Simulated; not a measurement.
# 1T-CaCl2 4 layers, AA: dipole of the cell against applied field, fitted and tested on a withheld row

System: 1T-CaCl2 4 layers, AA, 8 Cl and 4 Ca in the cell. Cell as run: a = 4.077, b = 4.077, c = 38.069 Å, angles 90.0, 90.0, 120.0°, 12 atoms. From the study “4-layer 1T-CaCl2 (AA) in a perpendicular field”.

Method: plane-wave DFT, PBE-D3(BJ), built-in PAW (set soft_1); response to a field along the normal, atoms held; PAW set soft_1. The program's warnings: xc potential rough in thin density. Semilocal functionals give gaps that are too small, and excitons are not included.

The table, with one value held back:

| applied field (V/Å) | dipole of the cell (e·Å) |
| --- | --- |
| -0.1 | -0.1127 |
| 0 | 0.0000 |
| 0.1 | ? |
| 0.2 | 0.2255 |
| 0.3 | 0.3383 |

What dipole of the cell should the row at applied field = 0.1 V/Å hold? Fit a suitable law to the other rows.

**Law.** In a weak field the induced dipole is proportional to the field, so the points should lie on a straight line whose intercept is the permanent dipole. In symbols, p = c0 + c1 F, with dipole of the cell in e·Å.

**Fit.** Least squares on 4 rows: the means are 0.1 for F and 0.112775 for the value; the sums about the means are Sxx = 0.1 and Sxy = 0.11275. So c1 = Sxy/Sxx = 1.1275 and c0 = 0.112775 − c1 × 0.1 = 2.5000e-5.

| applied field (V/Å) | computed | fit | computed − fit |
| --- | --- | --- | --- |
| -0.1 | -0.1127 | -0.11273 | 0.00003 |
| 0 | 0.0000 | 0.00003 | -0.00003 |
| 0.2 | 0.2255 | 0.22553 | -0.00002 |
| 0.3 | 0.3383 | 0.33827 | 0.00002 |

The slope, 1.13 e Å²/V, is the response of the cell; times 14.40 eV Å it is a polarisability volume α of 16.2 Å³. Over the cell's area of 14.39 Å², 4πα/A = 14.2 Å, which in a slab model is d (1 − 1/ε).

**Prediction.** At applied field = 0.1 V/Å the law predicts 0.11278 e·Å. The computed value is 0.1127 e·Å, 0.00008 below the prediction (0.1 % of it). The row lies between fitted rows, so this is an interpolation. The miss is 3 times the rms residual of the fit, 0.00003.

Measured cost of this study's runs, whether or not they are used above (PBE-D3(BJ), CaCl2, 12 atoms, k-mesh 12×12×1, cutoff 420 eV), all on 4 threads of Arm Neoverse V2, shared host:

| run | runs | wall time |
| --- | --- | --- |
| SCF, bands and DOS | 1 | 44 s |
| SCF and bands | 4 | 43 to 44 s each |

[Hosts, paths, dates, database ids (printed as entryN), source tags and the programs' standing remarks are cut or masked in the printed files.]

[Maps of the electrostatic potential energy from the program leave out the sawtooth potential of an applied field or a dipole correction, so their vacuum need not be flat; planar profiles and work functions include it.]
